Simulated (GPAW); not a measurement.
**Screening of a field by 1T-NiSe2 monolayer**

Wanted: the out-of-plane polarisability of 1T-NiSe2 monolayer.

Calculated with GPAW 26.7.0; GPAW, PAW setups; layer in a repeated cell with vacuum, relaxation of atoms and in-plane cell, in the first sound run; inputs show where later runs differ.

Report form: the programs' logs are mostly left out.

### Step 1. Set-up

The cell holds 3 atoms: 2 Se and 1 Ni. Its edges and angles: a = 3.550 Å, b = 3.550 Å, c = 20.241 Å, α = 90.0°, β = 90.0°, γ = 120.0°. Vacuum lies along c.

Structure file:

```cif
data_structure
_symmetry_space_group_name_H-M 'P 1'
_symmetry_Int_Tables_number 1
_cell_length_a 3.5500
_cell_length_b 3.5500
_cell_length_c 20.2415
_cell_angle_alpha 90.000
_cell_angle_beta 90.000
_cell_angle_gamma 120.000
_cell_volume 220.92
loop_
_atom_site_label
_atom_site_type_symbol
_atom_site_fract_x
_atom_site_fract_y
_atom_site_fract_z
_atom_site_occupancy
Se1 Se 0.66667 0.33333 0.44463 1
Ni2 Ni 0.00000 0.00000 0.50000 1
Se3 Se 0.33333 0.66667 0.55537 1
```

### Step 2. Relaxing the atoms

Forces are removed first; all later runs use this geometry.

Contents of run.py:

```python
import json
import numpy as np
from ase import Atoms
from ase.filters import FrechetCellFilter
from ase.optimize import BFGS
from gpaw import GPAW, PW

slab = Atoms(
    ['Se', 'Ni', 'Se'],
    positions=[
        [1.77500, 1.02480, 9.00000],
        [0.00000, 0.00000, 10.12074],
        [-0.00000, 2.04959, 11.24148]],
    cell=[[3.55, 0.0, 0.0], [-1.775, 3.07439, 0.0], [0.0, 0.0, 20.2415]],
    pbc=[True, True, True])

slab.calc = GPAW(mode=PW(600), xc='PBE', kpts={'size': (9, 9, 1), 'gamma': True},
                 occupations={'name': 'fermi-dirac', 'width': 0.05}, nbands='160%',
                 convergence={'density': 1e-05}, maxiter=200,
                 symmetry={'tolerance': 1e-3}, txt='slab.txt')
result = {}
# The in-plane cell is free; stress needs a cell that repeats along all three vectors
path = []
opt = BFGS(FrechetCellFilter(slab, mask=[1, 1, 0, 0, 0, 1]), maxstep=0.2)
opt.attach(lambda: path.append((slab.get_potential_energy(), slab.positions.tolist(), slab.get_forces().tolist())))
result['relaxed'] = bool(opt.run(fmax=0.02, steps=45))
result['path'] = path
result['cell'] = slab.cell.tolist()
print('in-plane lattice', slab.cell.cellpar().round(4)[[0, 1, 5]])
energy = slab.get_potential_energy()
fermi = slab.calc.get_fermi_level()
v = slab.calc.get_electrostatic_potential().mean((0, 1)) - fermi
n = slab.calc.get_pseudo_density().mean((0, 1))
L = slab.cell[2, 2]
z = np.arange(len(v)) * L / len(v)
low, high = slab.positions[:, 2].min(), slab.positions[:, 2].max()
below, above = np.interp([low - 6.8, high + 6.8], z, v)
slopes = [np.interp(x, z, np.gradient(v, z)) for x in (low - 6.8, high + 6.8)]
eps = np.array([[slab.calc.get_eigenvalues(k, s) for k in range(len(slab.calc.get_ibz_k_points()))]
                for s in range(slab.calc.get_number_of_spins())]) - fermi
top, bottom = eps[eps < 0].max(), eps[eps > 0].min()
dipole = slab.get_dipole_moment()[2]
print(f'energy {energy:.4f} eV, Fermi level {fermi:.4f} eV, dipole {dipole:.5f} e A')
print(f'potential 6.8 A off the faces, from the Fermi level: lower {below:.4f} eV, upper {above:.4f} eV')
print(f'slope of the potential there: lower {slopes[0]:.5f}, upper {slopes[1]:.5f} eV/A')
print(f'nearest levels on the mesh: {top:.4f} and {bottom:.4f} eV')
print('magnetic moment', round(slab.get_magnetic_moment(), 3))
result.update(energy=energy, fermi=fermi, dipole=dipole, below=below, above=above, slopes=slopes, edges=[top, bottom],
              z=z.tolist(), v=v.tolist(), n=n.tolist(), positions=slab.positions.tolist(),
              forces=slab.get_forces(apply_constraint=False).tolist(), moments=slab.get_magnetic_moments().tolist())
json.dump(result, open('result.json', 'w'))
```

The run is started by

```bash
$ OMP_NUM_THREADS=1 OPENBLAS_NUM_THREADS=1 python run.py
```

It took 6.5 min on 1 thread of Arm Neoverse V1, shared host; peak memory 0.44 GiB.

This run has no spin polarisation, although Ni can carry a moment.

Numbers from this step:

| Property | Result |
| --- | --- |
| dipole along the normal | -3.24e-5 e·Å |
| levels nearest the Fermi level on the mesh | -0.06706, 0.1391 eV from the Fermi level |

The electrostatic potential energy of an electron (without an applied field's), less the Fermi level, planar mean by z:

```csv
z (Å),"electrostatic potential energy of an electron (without an applied field's), less the Fermi level, planar mean (eV)"
0,4.97
1,4.97
2,4.97
3,4.97
4,4.97
5,4.97
6,4.96
7,4.77
8,1.35
9,-16.7
10,-8.84
11,-10.9
12,-2.16
13,4.57
14,4.95
15,4.97
16,4.97
17,4.97
18,4.97
19,4.97
20,4.97
```

Pseudo valence density, planar mean against z:

```csv
z (Å),"pseudo valence density, planar mean (e/Å³)"
5,3.7e-5
6,5.5e-4
7,0.00941
8,0.159
9,0.273
10,1.78
11,0.432
12,0.264
13,0.0187
14,0.00105
15,7.0e-5
```

The relaxation lowered the energy of the cell by 0.166 eV (energies extrapolated to zero smearing; the optimiser's log prints free energies). The largest force left on a free atom is 0.0053 eV/Å.

### Step 3. Plane waves, PBE

The work function is the vacuum plateau of the electrostatic potential less the Fermi level; a dipole layer lets the two faces have plateaus of their own.

This step: GPAW, PAW setups; slab in vacuum (GPAW 26.7.0).

The cell differs from the one that the last finished run ended in (c 20.241 → 20.495 Å).

Edit run.py of step 2 so:

```diff
@@ -3,4 +3,2 @@
 from ase import Atoms
-from ase.filters import FrechetCellFilter
-from ase.optimize import BFGS
 from gpaw import GPAW, PW
@@ -10,21 +8,14 @@
     positions=[
-        [1.77500, 1.02480, 9.00000],
-        [0.00000, 0.00000, 10.12074],
-        [-0.00000, 2.04959, 11.24148]],
-    cell=[[3.55, 0.0, 0.0], [-1.775, 3.07439, 0.0], [0.0, 0.0, 20.2415]],
-    pbc=[True, True, True])
+        [1.76973, 1.02176, 9.00000],
+        [-0.00000, -0.00000, 10.24768],
+        [0.00000, 2.04351, 11.49535]],
+    cell=[[3.53947, 0.0, 0.0], [-1.76973, 3.06527, 0.0], [0.0, 0.0, 20.4954]],
+    pbc=[True, True, False])
 
-slab.calc = GPAW(mode=PW(600), xc='PBE', kpts={'size': (9, 9, 1), 'gamma': True},
+slab.calc = GPAW(mode=PW(400), xc='PBE', kpts={'size': (9, 9, 1), 'gamma': True},
                  occupations={'name': 'fermi-dirac', 'width': 0.05}, nbands='160%',
                  convergence={'density': 1e-05}, maxiter=200,
+                 poissonsolver={'dipolelayer': 'xy'},
                  symmetry={'tolerance': 1e-3}, txt='slab.txt')
 result = {}
-# The in-plane cell is free; stress needs a cell that repeats along all three vectors
-path = []
-opt = BFGS(FrechetCellFilter(slab, mask=[1, 1, 0, 0, 0, 1]), maxstep=0.2)
-opt.attach(lambda: path.append((slab.get_potential_energy(), slab.positions.tolist(), slab.get_forces().tolist())))
-result['relaxed'] = bool(opt.run(fmax=0.02, steps=45))
-result['path'] = path
-result['cell'] = slab.cell.tolist()
-print('in-plane lattice', slab.cell.cellpar().round(4)[[0, 1, 5]])
 energy = slab.get_potential_energy()
```

Run time: 34 s. Hardware: 1 thread; peak memory 0.19 GiB.

Numbers from this step:

| Item | Value |
| --- | --- |
| dipole along the normal | -2.44e-4 e·Å |
| levels nearest the Fermi level on the mesh | -0.06850, 0.1403 eV from the Fermi level |
| upper work function | 4.977 eV |
| lower work function | 4.970 eV |

Electrostatic potential energy of an electron (without an applied field's), less the Fermi level, planar mean against z:

```csv
z (Å),"electrostatic potential energy of an electron (without an applied field's), less the Fermi level, planar mean (eV)"
0,4.97
1,4.97
2,4.97
3,4.97
4,4.97
5,4.97
6,4.96
7,4.82
8,2.46
9,-17.6
10,-7.95
11,-8.25
12,-5.05
13,4.39
14,4.94
15,4.97
16,4.98
17,4.98
18,4.98
19,4.98
20,4.98
```

Pseudo valence density, planar mean against z:

```csv
z (Å),"pseudo valence density, planar mean (e/Å³)"
0.00,0
0.64,0
1.07,0
1.71,0
2.13,0
2.78,0
3.20,0
3.84,2.8e-6
4.48,5.3e-6
4.91,1.9e-5
5.55,1.1e-4
5.98,3.6e-4
6.62,0.00211
7.05,0.00719
7.69,0.0471
8.33,0.244
8.75,0.303
9.39,0.449
9.82,0.813
10.46,1.54
10.89,0.515
11.53,0.200
11.96,0.330
12.60,0.0861
13.24,0.0134
13.66,0.00388
14.30,6.4e-4
14.73,2.0e-4
15.37,3.7e-5
15.80,1.3e-5
16.44,0
17.08,2.0e-6
17.51,0
18.15,0
18.57,0
19.21,0
19.64,0
20.28,0
```

The potential is flat to 3.5e-5 eV/Å where it is read, so the vacuum is wide enough.

### Step 4. In a field

A uniform field along the normal polarises the slab; the atoms stay fixed, so this is the electronic response alone.

Edit run.py of step 3 so:

```diff
@@ -4,2 +4,3 @@
 from gpaw import GPAW, PW
+from gpaw.external import ConstantElectricField
 
@@ -18,2 +19,3 @@
                  poissonsolver={'dipolelayer': 'xy'},
+                 external=ConstantElectricField(-0.2, [0, 0, 1]),
                  symmetry={'tolerance': 1e-3}, txt='slab.txt')
```

Wall time 2.6 min (1 thread); peak memory 0.27 GiB.

Numbers from this step:

```
dipole along the normal                                         : -0.05892 e·Å
levels nearest the Fermi level on the mesh                      : -0.06848, 0.1401 eV from the Fermi level
potential below the slab, the applied field's own ramp left out : 4.486 eV from the Fermi level
potential above the slab, the applied field's own ramp left out : 5.468 eV from the Fermi level
```

Table of electrostatic potential energy of an electron (without an applied field's), less the Fermi level, planar mean by z:

```csv
z (Å),"electrostatic potential energy of an electron (without an applied field's), less the Fermi level, planar mean (eV)"
0,4.98
1,4.49
2,4.49
3,4.49
4,4.49
5,4.48
6,4.48
7,4.35
8,2.05
9,-17.9
10,-8.00
11,-8.10
12,-4.72
13,4.84
14,5.43
15,5.46
16,5.47
17,5.47
18,5.47
19,5.47
20,5.47
```

The dipole is now -0.0589 e Å, against -2.4e-4 in the run without a field.

### Step 5. Field on

Edit run.py of step 4 so:

```diff
@@ -19,3 +19,3 @@
                  poissonsolver={'dipolelayer': 'xy'},
-                 external=ConstantElectricField(-0.2, [0, 0, 1]),
+                 external=ConstantElectricField(-0.1, [0, 0, 1]),
                  symmetry={'tolerance': 1e-3}, txt='slab.txt')
```

Wall time 2.5 min (1 thread); peak memory 0.27 GiB.

Numbers from this step:

* dipole along the normal: -0.02945 e·Å
* levels nearest the Fermi level on the mesh: -0.06849, 0.1402 eV from the Fermi level
* potential below the slab, the applied field's own ramp left out: 4.729 eV from the Fermi level
* potential above the slab, the applied field's own ramp left out: 5.220 eV from the Fermi level

Electrostatic potential energy of an electron (without an applied field's), less the Fermi level, planar mean against z:

```csv
z (Å),"electrostatic potential energy of an electron (without an applied field's), less the Fermi level, planar mean (eV)"
0.0,4.97
0.5,4.73
1.0,4.73
1.5,4.73
2.0,4.73
2.5,4.73
3.0,4.73
3.5,4.73
4.0,4.73
4.5,4.73
5.0,4.73
5.5,4.73
6.0,4.72
6.5,4.69
7.0,4.59
7.5,4.15
8.0,2.25
8.5,-5.34
9.0,-17.7
9.5,-8.23
10.0,-7.98
10.5,-7.89
11.0,-8.18
11.5,-17.5
12.0,-4.89
12.5,2.69
13.0,4.61
13.5,5.07
14.0,5.18
14.5,5.21
15.0,5.22
15.5,5.22
16.0,5.22
16.5,5.22
17.0,5.22
17.5,5.22
18.0,5.22
18.5,5.22
19.0,5.22
19.5,5.22
20.0,5.22
```

The dipole is now -0.0294 e Å, against -2.4e-4 in the run without a field.

### Step 6. Field on

Edit run.py of step 5 so:

```diff
@@ -19,3 +19,3 @@
                  poissonsolver={'dipolelayer': 'xy'},
-                 external=ConstantElectricField(-0.1, [0, 0, 1]),
+                 external=ConstantElectricField(-0.05, [0, 0, 1]),
                  symmetry={'tolerance': 1e-3}, txt='slab.txt')
```

Wall time 2.4 min (1 thread); peak memory 0.27 GiB.

### Step 7. Field on

Edit run.py of step 6 so:

```diff
@@ -19,3 +19,3 @@
                  poissonsolver={'dipolelayer': 'xy'},
-                 external=ConstantElectricField(-0.05, [0, 0, 1]),
+                 external=ConstantElectricField(0.05, [0, 0, 1]),
                  symmetry={'tolerance': 1e-3}, txt='slab.txt')
```

Wall time 2.5 min (1 thread); peak memory 0.27 GiB.

Electrostatic potential energy of an electron (without an applied field's), less the Fermi level, planar mean against z:

```csv
z (Å),"electrostatic potential energy of an electron (without an applied field's), less the Fermi level, planar mean (eV)"
0,4.97
1,5.10
2,5.10
3,5.10
4,5.10
5,5.10
6,5.09
7,4.95
8,2.56
9,-17.6
10,-7.94
11,-8.29
12,-5.14
13,4.27
14,4.82
15,4.85
16,4.85
17,4.85
18,4.85
19,4.85
20,4.85
```

### Step 8. Field on

Edit run.py of step 7 so:

```diff
@@ -19,3 +19,3 @@
                  poissonsolver={'dipolelayer': 'xy'},
-                 external=ConstantElectricField(0.05, [0, 0, 1]),
+                 external=ConstantElectricField(0.1, [0, 0, 1]),
                  symmetry={'tolerance': 1e-3}, txt='slab.txt')
```

Run time: 2.5 min. Hardware: 1 thread; peak memory 0.27 GiB.

The electrostatic potential energy of an electron (without an applied field's), less the Fermi level, planar mean by z:

z (Å), electrostatic potential energy of an electron (without an applied field's), less the Fermi level, planar mean (eV) and a bar from the least value:
```
      0.0        5.0 ##############################
      0.5        5.2 ##############################
      1.0        5.2 ##############################
      1.5        5.2 ##############################
      2.0        5.2 ##############################
      2.5        5.2 ##############################
      3.0        5.2 ##############################
      3.5        5.2 ##############################
      4.0        5.2 ##############################
      4.5        5.2 ##############################
      5.0        5.2 ##############################
      5.5        5.2 ##############################
      6.0        5.2 ##############################
      6.5        5.2 ##############################
      7.0        5.1 ##############################
      7.5        4.6 #############################
      8.0        2.7 ###########################
      8.5       -5.0 #################
      9.0      -17.5 
      9.5       -8.1 #############
     10.0       -7.9 #############
     10.5       -7.9 #############
     11.0       -8.3 ############
     11.5      -17.7 
     12.0       -5.2 ################
     12.5        2.3 ##########################
     13.0        4.2 #############################
     13.5        4.6 #############################
     14.0        4.7 #############################
     14.5        4.7 #############################
     15.0        4.7 #############################
     15.5        4.7 #############################
     16.0        4.7 #############################
     16.5        4.7 #############################
     17.0        4.7 #############################
     17.5        4.7 #############################
     18.0        4.7 #############################
     18.5        4.7 #############################
     19.0        4.7 #############################
     19.5        4.7 #############################
     20.0        4.7 #############################
```

The dipole is now 0.0294 e Å, against -2.4e-4 in the run without a field.

### Step 9. Field on

Edit run.py of step 8 so:

```diff
@@ -19,3 +19,3 @@
                  poissonsolver={'dipolelayer': 'xy'},
-                 external=ConstantElectricField(0.1, [0, 0, 1]),
+                 external=ConstantElectricField(0.2, [0, 0, 1]),
                  symmetry={'tolerance': 1e-3}, txt='slab.txt')
```

Run time: 2.5 min. Hardware: 1 thread; peak memory 0.27 GiB.

The dipole is now 0.0589 e Å, against -2.4e-4 in the run without a field.

### Step 10. Field on

Edit run.py of step 9 so:

```diff
@@ -19,3 +19,3 @@
                  poissonsolver={'dipolelayer': 'xy'},
-                 external=ConstantElectricField(0.2, [0, 0, 1]),
+                 external=ConstantElectricField(0.3, [0, 0, 1]),
                  symmetry={'tolerance': 1e-3}, txt='slab.txt')
```

Run time: 2.6 min. Hardware: 1 thread; peak memory 0.27 GiB.

The dipole is now 0.0884 e Å, against -2.4e-4 in the run without a field.

### Step 11. The series

The members are put on one axis.

This step: induced dipole against applied field (GPAW 26.7.0).

Dipole along the normal against field:

```csv
field (V/Å),dipole along the normal (e·Å)
-0.200,-0.0589
-0.100,-0.0294
-0.050,-0.0147
0.000,-2.4e-4
0.050,0.0147
0.100,0.0294
0.200,0.0589
0.300,0.0884
```

### Step 12. A changed run

One more run, with changed settings.

This step: GPAW, PAW setups; slab in vacuum (GPAW 26.7.0).

Edit run.py of step 10 so:

```diff
@@ -4,3 +4,2 @@
 from gpaw import GPAW, PW
-from gpaw.external import ConstantElectricField
 
@@ -17,5 +16,4 @@
                  occupations={'name': 'fermi-dirac', 'width': 0.05}, nbands='160%',
-                 convergence={'density': 1e-05}, maxiter=200,
+                 convergence={'density': 1e-05}, maxiter=3,
                  poissonsolver={'dipolelayer': 'xy'},
-                 external=ConstantElectricField(0.3, [0, 0, 1]),
                  symmetry={'tolerance': 1e-3}, txt='slab.txt')
```

It took 8.3 s on 1 thread; peak memory 0.19 GiB.

The run stopped without converging, so none of its numbers is a property of the system.

The fault put into the input: too few SCF iterations (maxiter = 3).

### Step 13. Summary of results

| Quantity | Value |
| --- | --- |
| work function, upper and lower face | 4.977 and 4.970 eV |
| dipole along the normal | -2.4e-4 e Å, near the numerical noise |
| induced dipole per field | 0.295 e Å per V/Å |
| out-of-plane polarisability per area, α/(ε0 A) | 4.91 Å |

In words: The field induces 0.295 e Å per V/Å, a polarisable thickness α/(ε0 A) of 4.91 Å beside 2.50 Å between the outermost nuclei. A perfect conductor would give the distance between its two image planes; a dielectric of thickness t gives t(1 - 1/ε). The induced dipole is linear in the field over this range. The small printed dipole stands for a step of 4.1 meV from the lower to the upper face, and the probes find 7.5 meV; values this small are near the numerical noise of both. The runs had no spin polarisation, so a magnetic state, which thin layers of d-metal atoms can have, wasn't tested. The layer's cell and atoms come from the relaxation; spin-orbit coupling and temperature are left out.

[Logs are printed without paths, hosts, clocks, repeated set-up lines and the standing remarks that a program may print on its own settings, such as how far it seeks lower states.]

[Hosts, paths, dates, database ids (printed as entryN), source tags and the programs' standing remarks are cut or masked in the printed files.]
